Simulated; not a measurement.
# From PBEsol to G0W0: SnSeS (1T monolayer), part 2 of 2

Aim: the quasiparticle gap of SnSeS (1T monolayer), starting from PBEsol.

PBEsol, then G0W0 on it, plane waves, PAW. Known limits of the many-body steps: finite bands, screening cutoff and k mesh; no spin-orbit coupling in G0W0.

So far. Step 2 (The PBEsol band structure): Over mesh and path the gap is 0.872 eV, from k = Γ to k = (0.500, 0.000, 0.000). The least direct gap found is 1.368 eV, at k = (0.500, 0.000, 0.000). The program's warnings for this run: xc potential rough in thin density. Step 3 (G0W0 on the 6×6×1 mesh): Over 6 of 7 irreducible mesh points the G0W0 gap is 1.995 eV, from k = Γ to k = (0.000, -0.500, 0.000). The PBEsol gap of this run on the mesh is 0.873 eV.

## Step 4: Spin-orbit coupling

This run has two-component orbitals with spin-orbit coupling.

This step: DFT, PBEsol with spin-orbit coupling, plane waves, PAW; PAW set soft_1.

File input.yaml:

```yaml
crystal:
  lattice:
    - [3.6969607494, 0.0, 0.0]
    - [-1.8484803747, 3.2016619258, 0.0]
    - [0.0, 0.0, 29.3]
  atoms:
    - { symbol: Sn, position: [0.0, 0.0, 0.5026077212] }
    - { symbol: S, position: [0.3333333333, 0.6666666667, 0.5523909744] }
    - { symbol: Se, position: [0.6666666667, 0.3333333333, 0.4476090256] }
  periodic: [true, true, false]
kpoints:
  mp_grid: { grid: [6, 6, 1] }
  band_path:
    path: [[0.0, 0.0, 0.0], [0.5, 0.0, 0.0], [0.3333333333, 0.3333333333, 0.0]]
    npoints: 1
hamiltonian:
  xc: pbesol
  pseudopotentials: { kind: paw_fr, paw: { folder: soft_1 }, xc_functional: pbe }
scf:
  occupations: { method: fermi_dirac, width: 0.02 }
  n_extra_bands: 10
magnetization:
  noncollinear: true
  spin_orbit: true
output:
  eigenvalues: true
```

Run with:

```console
$ dft run input.yaml --threads 8 --pin off --max-ram 17510MiB --backend cpu --events-out ev --progress --plain --runs-dir out
```

Numbers of over 12 decimals in the logs are rounded to 6 here.

Log:

```text
[...]
non-collinear run that drives no moment, with spin-orbit: no starting moment large enough to seed its density (crystal.atoms[].spin), no starting occupations that ask for one, no magnetisation constraint and no magnetic field, so the semilocal B_xc is pinned to zero
Crystal: 3 atoms, lattice volume = 346.807 Å³
Basis set: ecut = 420 eV, 6829 PW (Γ)
Bands: 46, of which v1, the nominal top of the filled ones, is band 36 counted from 1 (35 counted from 0)
Symmetry: 6 space group operations + 6 with time reversal
[...]
k-points: 7 of 36 (time reversal used)
Projection manifold: j_resolved (fully-relativistic pseudo-atomic orbitals)
[...]
SCF iter   1: F=—  HF=-12262.639754 eV  |F-HF|=—  |Δ(HF+E_count)|=         —  Δρ=1.56e-2  dr2=1.26e0  dr2_m=0.00e0 (ungated)  ethr=3.10e-3  |M|=0.00e0 ∫|m|=0.00e0 μB  |m|>n=0.0e0 m-floor=0.0e0 τ_xc=0.0e0  β_m=0.30  ⟨swp⟩=16.4  Hψ=2382  notcnv=0  defer=2
[...]
SCF iter   9: F=-12262.259854 eV  HF=-12262.259854 eV  |F-HF|=1.98e-8  |Δ(HF+E_count)|=   3.28e-7  Δρ=6.16e-6  dr2=9.15e-8  dr2_m=0.00e0 (ungated)  ethr=2.78e-10  |M|=0.00e0 ∫|m|=0.00e0 μB  |m|>n=0.0e0 m-floor=0.0e0 τ_xc=0.0e0  ⟨swp⟩=19.6  Hψ=1896  notcnv=0
SCF 1 converged in 9 iterations: F = -12262.259854 eV  dr2 = 9.15e-8
[...]
SCF converged after 9 iterations
Magnetization: |M| = 0.0000 μB,  M = (+0.0000, +0.0000, +0.0000) μB
Absolute magnetization: 0.0000 μB (∫|m|)
  site 0: m = (+0.0000, +0.0000, +0.0000) μB, |m| = 0.0000 μB  (R = 1.07 Å)
  site 1: m = (+0.0000, +0.0000, +0.0000) μB, |m| = 0.0000 μB  (R = 1.07 Å)
  site 2: m = (+0.0000, +0.0000, +0.0000) μB, |m| = 0.0000 μB  (R = 1.10 Å)
Free energy (F): -12262.259854 eV
[...]
Internal energy: -12262.259854 eV  (E = F + TS)
E sigma→0 (E₀):  -12262.259854 eV
Fermi energy:    -5.575406 eV
[...]
--- Band table (eV; the first three rows and the last of 7) ---
  k-point 0: bands = [... 32 lower, -6.2147, -6.2147, -5.9331, -5.9331, -4.2519, -4.2519, -2.8524, -2.8524, ... 6 higher]
  k-point 1: bands = [... 32 lower, -7.2731, -7.2189, -6.1647, -6.1582, -3.6800, -3.6358, -2.1198, -2.0453, ... 6 higher]
  k-point 2: bands = [... 32 lower, -7.0529, -7.0494, -6.4293, -6.4273, -4.6640, -4.6312, -1.8451, -1.8060, ... 6 higher]
  k-point 6: bands = [... 32 lower, -7.3064, -7.2035, -7.0835, -7.0639, -4.1280, -4.0569, -0.8596, -0.7541, ... 6 higher]
  ° read free of the cell's end (the report's vacuum.weakly_bound_levels)
```

Wall time 8.4 s (8 threads of Arm Neoverse V1, shared host); peak memory 1.8 GiB.

This step gave:

- gap: 0.7374 eV
- valence top at: Γ
- conduction bottom at: M
- least direct gap: 1.364 eV
- cell height: 29.30 Å
- thickness between outer atoms: 3.070 Å
- ionisation potential (top face): 6.092 eV
- electron affinity (top face): 5.354 eV

Over mesh and listed points the gap is 0.737 eV, from k = Γ to k = (0.500, 0.000, 0.000). The least direct gap found is 1.364 eV, at k = (0.500, 0.000, 0.000). PBEsol+SOC against PBEsol: 0.737 − 0.872 = −0.135 eV, with the same mesh, set of files (read in its fully relativistic form for the spin-orbit run) and cutoff, and both edges at the same k points. The spin-orbit run sees mesh and listed points alone, so its gap is an upper bound: the coupling can move an edge off these points, the more so as this crystal has no centre of inversion, and the change over the zone, its sign included where it is small, is not known.

## Step 5: The runs together

Each gap is the least one over the points named; times are wall times on shared hosts, not benchmarks. A G0W0 time includes the run's own self-consistent start. Runs with listed points see these and the mesh alone, so an edge that moves elsewhere is missed. Rows marked * are further runs, not shown as steps, whose inputs differ from the G0W0 step on the same start in the columns given; solver thresholds can differ too. Symmetry makes (0.500, 0.000, 0.000) and (0.000, -0.500, 0.000) one point.

| level | mesh | files, cutoff | bands summed, screening | points | gap (eV) | valence top | conduction bottom | least direct gap (eV) | time |
| --- | --- | --- | --- | --- | --- | --- | --- | --- | --- |
| PBEsol | 6×6×1 | soft_1 PAW, 420 eV | - | mesh and path | 0.872 | Γ | (0.500, 0.000, 0.000) | 1.368 | 3.1 s |
| PBEsol+SOC | 6×6×1 | soft_1 PAW, 420 eV | - | mesh and listed points | 0.737 | Γ | (0.500, 0.000, 0.000) | 1.364 | 8.4 s |
| G0W0@PBEsol* | 6×6×1 | soft_1 PAW, 420 eV | 224, 41 eV | 6 of 7 irreducible mesh points | 1.959 | Γ | (0.000, -0.500, 0.000) | 2.518 | 42 s |
| G0W0@PBEsol | 6×6×1 | soft_1 PAW, 420 eV | 529, 75 eV | 6 of 7 irreducible mesh points | 1.995 | Γ | (0.000, -0.500, 0.000) | 2.523 | 4.4 min |

## Step 6: Summary of results

| Item | Value |
| --- | --- |
| PBEsol gap over mesh and path | 0.872 eV, from k = Γ to k = (0.500, 0.000, 0.000) |
| G0W0@PBEsol gap over 6 of 7 irreducible mesh points | 1.995 eV, from k = Γ to k = (0.000, -0.500, 0.000) |
| PBEsol+SOC gap over mesh and listed points | 0.737 eV |
| GW settings | 6×6×1 mesh, 511 empty bands, screening to 75 eV, PAW set soft_1 files |
| known limits | finite bands, screening cutoff and k mesh; no spin-orbit coupling in G0W0 |

In words: Over 6 of 7 irreducible mesh points the G0W0 gap is 1.995 eV, from k = Γ to k = (0.000, -0.500, 0.000). The PBEsol gap of this run on the mesh is 0.873 eV. The two states that bound the G0W0 gap lie that far apart at the start, so the correction of the gap is 1.995 − 0.873 = +1.122 eV. The valence state moves by −6.553 − (−6.078) = −0.475 eV and the conduction state by −4.558 − (−5.205) = +0.647 eV, on the run's own scale; with 224 bands the edge states move by −0.169 and +0.918 eV, so the split between the edges depends on the bands and cutoff. Both edges that PBEsol shows over mesh and path lie at k points where levels were corrected. Levels at other points were not corrected, so a lower G0W0 gap elsewhere in the zone is not ruled out. From 224 bands and 41 eV to 529 bands and 75 eV the gap moves by 1.995 − 1.959 = +0.036 eV; bands and screening cutoff rise together, so their parts are not told apart. Two runs can't test a law of convergence, so the limit is not known. PBEsol+SOC against PBEsol: 0.737 − 0.872 = −0.135 eV, with the same mesh, set of files (read in its fully relativistic form for the spin-orbit run) and cutoff, and both edges at the same k points. The spin-orbit run sees mesh and listed points alone, so its gap is an upper bound: the coupling can move an edge off these points, the more so as this crystal has no centre of inversion, and the change over the zone, its sign included where it is small, is not known. What spin-orbit coupling does to the G0W0 levels was not computed, so no sum with the G0W0 gap is formed. The G0W0 runs are scalar-relativistic. No pair of G0W0 runs that differ in the mesh alone is shown (6×6×1 is a supercell whose nearest images lie 22 Å apart), so the error from the mesh is not known here. G0W0 is shown with one set of atomic data (soft_1 PAW), so the error from the files is not known here.

[Paths, hosts, dates, memory and timing lines, banners, echoed tables and standing remarks are left out of the program output.]

[Logs are printed without paths, hosts, clocks, repeated set-up lines and the standing remarks that a program may print on its own settings, such as how far it seeks lower states.]

[Runs of the session that timed out or met a known fault of the program may be left out.]

[Cells called generated may have been cut or substituted from an entry of the Crystallography Open Database or the Materials Project.]

[Hosts, paths, dates, database ids (printed as entryN), source tags and the programs' standing remarks are cut or masked in the printed files.]
